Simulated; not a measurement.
# Simulated STM of 2 layers of PbTe on Mo(100), part 3 of 3

What would an STM show on 2 layers of PbTe on Mo(100) at several biases?

Plane-wave DFT, PBE-D3(BJ), built-in PAW (the session's first sound run).

So far, work function, upper face (eV): step 2 (relaxing the slab) 3.73; step 3 (band densities for the images) 3.71.

## 4. A changed input

Level of this step: plane-wave DFT, PBE-D3(BJ), built-in PAW; Tersoff-Hamann images.

A run with a changed input: it repeats the earlier run that gave the images with kpoints.mp_grid.grid from [14, 14, 1] to [4, 4, 1]; its output block differs too.

input.yaml

```yaml
crystal:
  lattice:
    - [4.56790981, 0.0, 0.0]
    - [0.0, 4.56790981, 0.0]
    - [0.0, 0.0, 27.555]
  atoms:
    - { symbol: Mo, position: [0.0, 0.5, 0.3084739612] }
    - { symbol: Mo, position: [0.5, 0.0, 0.3084739612] }
    - { symbol: Mo, position: [0.0, 0.0, 0.3656323716] }
    - { symbol: Mo, position: [0.5, 0.5, 0.3656323716] }
    - { symbol: Mo, position: [0.0, 0.5, 0.4232530683] }
    - { symbol: Mo, position: [0.5, 0.0, 0.4232530683] }
    - { symbol: Mo, position: [0.0, 0.0, 0.4746591604] }
    - { symbol: Mo, position: [0.5, 0.5, 0.4701118556] }
    - { symbol: Pb, position: [0.5, 0.5, 0.5724991757] }
    - { symbol: Te, position: [0.0, 0.0, 0.5758902027] }
    - { symbol: Pb, position: [0.0, 0.0, 0.6903183749] }
    - { symbol: Te, position: [0.5, 0.5, 0.6840420652] }
kpoints:
  mp_grid: { grid: [4, 4, 1] }
hamiltonian:
  xc: pbe
  dispersion: d3bj
scf:
  occupations: { method: fermi_dirac, width: 0.05 }
  convergence: { dr2_threshold: 1.0e-09 }
  n_extra_bands: 25
efield:
  axis: 3
  dipole_correction: true
  ramp_position: 0.97
  ramp_width: 0.06
output:
  band_densities: [{ e_range: [-0.7, 0] }, { e_range: [0, 0.7] }]
  write_potential: true
  write_density: true
  volumetric_format: npy
```

Run with:

```
> dft run input.yaml --threads 4 --pin off --max-ram 6144MiB --backend cpu --events-out ev --progress --plain --runs-dir out
```

Numbers of over 12 decimals in the logs are rounded to 6 here.

Log:

```text
[...]
Crystal: 12 atoms, lattice volume = 574.957 Å³
Basis set: ecut = 420 eV, 11253 PW (Γ)
Bands: 111, of which v1, the nominal top of the filled ones, is band 86 counted from 1 (85 counted from 0)
Symmetry: 8 space group operations
[...]
k-points: 6 of 16
[...]
SCF iter   1: F=—  HF=-77419.840582 eV  |F-HF|=—  |Δ(HF+E_count)|=         —  Δρ=7.53e-3  dr2=3.10e0  ethr=1.77e-3  p=0.068 e·Å  D=2.12e-2 V/Å  ΔV_dip=-0.59 eV  dr2_dipole=2.48e-2  V_vac-E_F(+/−)=3.62/4.20 eV  ⟨swp⟩=8.0  Hψ=2955  notcnv=0  defer=13
[...]
SCF iter  12: F=-77419.724557 eV  HF=-77419.724557 eV  |F-HF|=1.46e-11  |Δ(HF+E_count)|=   2.92e-9  Δρ=2.25e-7  dr2=3.87e-10  ethr=1.00e-12  p=0.007 e·Å  D=2.19e-3 V/Å  ΔV_dip=-0.06 eV  dr2_dipole=2.72e-11  V_vac-E_F(+/−)=3.77/3.83 eV  ⟨swp⟩=11.3  Hψ=2944  notcnv=0
SCF 1 converged in 12 iterations: F = -77419.724557 eV  dr2 = 3.87e-10
[...]
SCF converged after 12 iterations
Free energy (F): -77419.724557 eV
[...]
Internal energy: -77419.594767 eV  (E = F + TS)
E sigma→0 (E₀):  -77419.659662 eV
Entropy (-TS):   -0.129790 eV (-10.816 meV/atom)
Fermi energy:    4.625880 eV
Dipole field:    D = 0.002193 V/Å  (p = 0.006969 e·Å, saw-weighted, corrected)
Work function:   Φ+ = 3.7691 eV   Φ− = 3.8296 eV
[...]
--- Band table (eV; the first three rows and the last of 6) ---
  k-point 0: bands = [... 82 lower, 4.2884, 4.2884, 4.5160, 4.7388, 5.0536, 5.3766, 5.3766, 6.1592, ... 21 higher]
  k-point 1: bands = [... 82 lower, 4.3668, 4.4317, 4.4879, 4.7119, 4.9047, 5.2126, 5.2755, 5.3980, ... 21 higher]
  k-point 2: bands = [... 82 lower, 4.0283, 4.1414, 4.1854, 4.5655, 4.5818, 4.7635, 4.9925, 5.1980, ... 21 higher]
  k-point 5: bands = [... 82 lower, 4.5543, 4.5596, 4.5886, 4.5886, 5.2425, 5.4661, 5.7577, 5.7577, ... 21 higher]
--- Band densities, each state counted as filled ---
  window                                       electrons  max residual (eV)  cut levels
  e_range: [-0.7, 0]                           13.125000             2.8e-6           0
  e_range: [0, 0.7]                             4.625000             1.2e-4           0
```

The job ended after 12 s (4 threads of Arm Neoverse V2, shared host; peak memory 1.5 GiB).

```
                                    quantity  this run  earlier run  difference
              work function, upper face (eV)     3.769        3.715       0.055
              work function, lower face (eV)     3.830        3.785       0.045
               dipole along the normal (e·Å)  0.006969     0.008111     -0.0011
              decay constant at -0.7 V (Å⁻¹)    0.9981       0.9930      0.0051
corrugation at -0.7 V, setpoint from 3 Å (Å)    0.4518       0.4107       0.041
              decay constant at +0.7 V (Å⁻¹)    0.9435       0.9596      -0.016
corrugation at +0.7 V, setpoint from 3 Å (Å)    0.3474       0.4230      -0.076
```

What moves beyond 0.01 in its unit (for the dipole 0.5 % and 5e-5 e·Å, for corrugations under 0.1 Å a tenth of their size): dipole along the normal (-0.00114 e·Å), corrugation at +0.7 V, setpoint from 3 Å (-0.0756 Å), work function, upper face (+0.0546 eV), work function, lower face (+0.0447 eV) and corrugation at -0.7 V, setpoint from 3 Å (+0.041 Å), among others.

The change shows in the results, which are not taken further.

## 5. The same run with other settings

An input spoilt on purpose, to show how the run answers: it repeats the earlier run that gave the images with scf.occupations from method: fermi_dirac, width: 0.05 removed, and scf.max_iter set to 50; its output block differs too.

Edit input.yaml of step 4 so:

```diff
@@ -19,3 +19,3 @@
 kpoints:
-  mp_grid: { grid: [4, 4, 1] }
+  mp_grid: { grid: [14, 14, 1] }
 hamiltonian:
@@ -24,5 +24,5 @@
 scf:
-  occupations: { method: fermi_dirac, width: 0.05 }
   convergence: { dr2_threshold: 1.0e-09 }
   n_extra_bands: 25
+  max_iter: 50
 efield:
```

Log:

```text
Error: YAML parse error: `scf.occupations.method` is required: fixed only where the cell keeps a band gap throughout the run, explicit beside scf.occupations.values (under evaluate: without them), else a smearing such as fermi_dirac (scf.occupations.width is optional; its entry in the input reference gives the default)
```

Elapsed: 0.02 s, on 4 threads; peak memory 0.023 GiB.

The input was rejected at the start.

The program's message: “Error: YAML parse error: `scf.occupations.method` is required: fixed only where the cell keeps a band gap throughout the run, explicit beside scf.occupations.values (under evaluate: without them), els …”

The fault put into the input: no occupation method.

## 6. What came out

```json
{
  "work function": "3.71 eV",
  "filled states, sample bias -0.2 V, setpoint the mean density at 3 Å": "corrugation 0.46 Å, highest over Pb",
  "filled states, sample bias -0.2 V, setpoint the mean density at 4.5 Å": "corrugation 0.19 Å, highest over Pb",
  "filled states, sample bias -0.7 V, setpoint the mean density at 3 Å": "corrugation 0.41 Å, highest over Pb",
  "filled states, sample bias -0.7 V, setpoint the mean density at 4.5 Å": "corrugation 0.16 Å, highest over Pb",
  "filled states, sample bias -1.5 V, setpoint the mean density at 3 Å": "corrugation 0.42 Å, highest over Pb",
  "filled states, sample bias -1.5 V, setpoint the mean density at 4.5 Å": "corrugation 0.14 Å, highest over Pb",
  "empty states, sample bias +0.2 V, setpoint the mean density at 3 Å": "corrugation 0.41 Å, highest over Pb",
  "empty states, sample bias +0.2 V, setpoint the mean density at 4.5 Å": "corrugation 0.19 Å, highest over Pb",
  "empty states, sample bias +0.7 V, setpoint the mean density at 3 Å": "corrugation 0.42 Å, highest over Pb",
  "empty states, sample bias +0.7 V, setpoint the mean density at 4.5 Å": "corrugation 0.15 Å, highest over Pb",
  "empty states, sample bias +1.5 V, setpoint the mean density at 3 Å": "corrugation 0.77 Å, highest over Pb",
  "empty states, sample bias +1.5 V, setpoint the mean density at 4.5 Å": "corrugation 0.61 Å, highest over Pb"
}
```

The bright spots lie over Pb in the filled states and over Pb in the empty states, with corrugations from 0.14 to 0.77 Å. Between 3 and 5 Å the density falls as exp(−2κz) with κ from 0.94 to 1.01 Å⁻¹, so the current drops by a factor of 6.6 to 7.6 per ångström. The Tersoff-Hamann model takes an s-wave tip and leaves out forces between tip and sample. The metal is strained in the plane to fit the layer, and one registry was run. Spin-orbit coupling is left out, which matters for the bands of elements this heavy.

[Logs are printed without paths, hosts, clocks, repeated set-up lines and the standing remarks that a program may print on its own settings, such as how far it seeks lower states.]

[Hosts, paths, dates, database ids (printed as entryN), source tags and the programs' standing remarks are cut or masked in the printed files.]
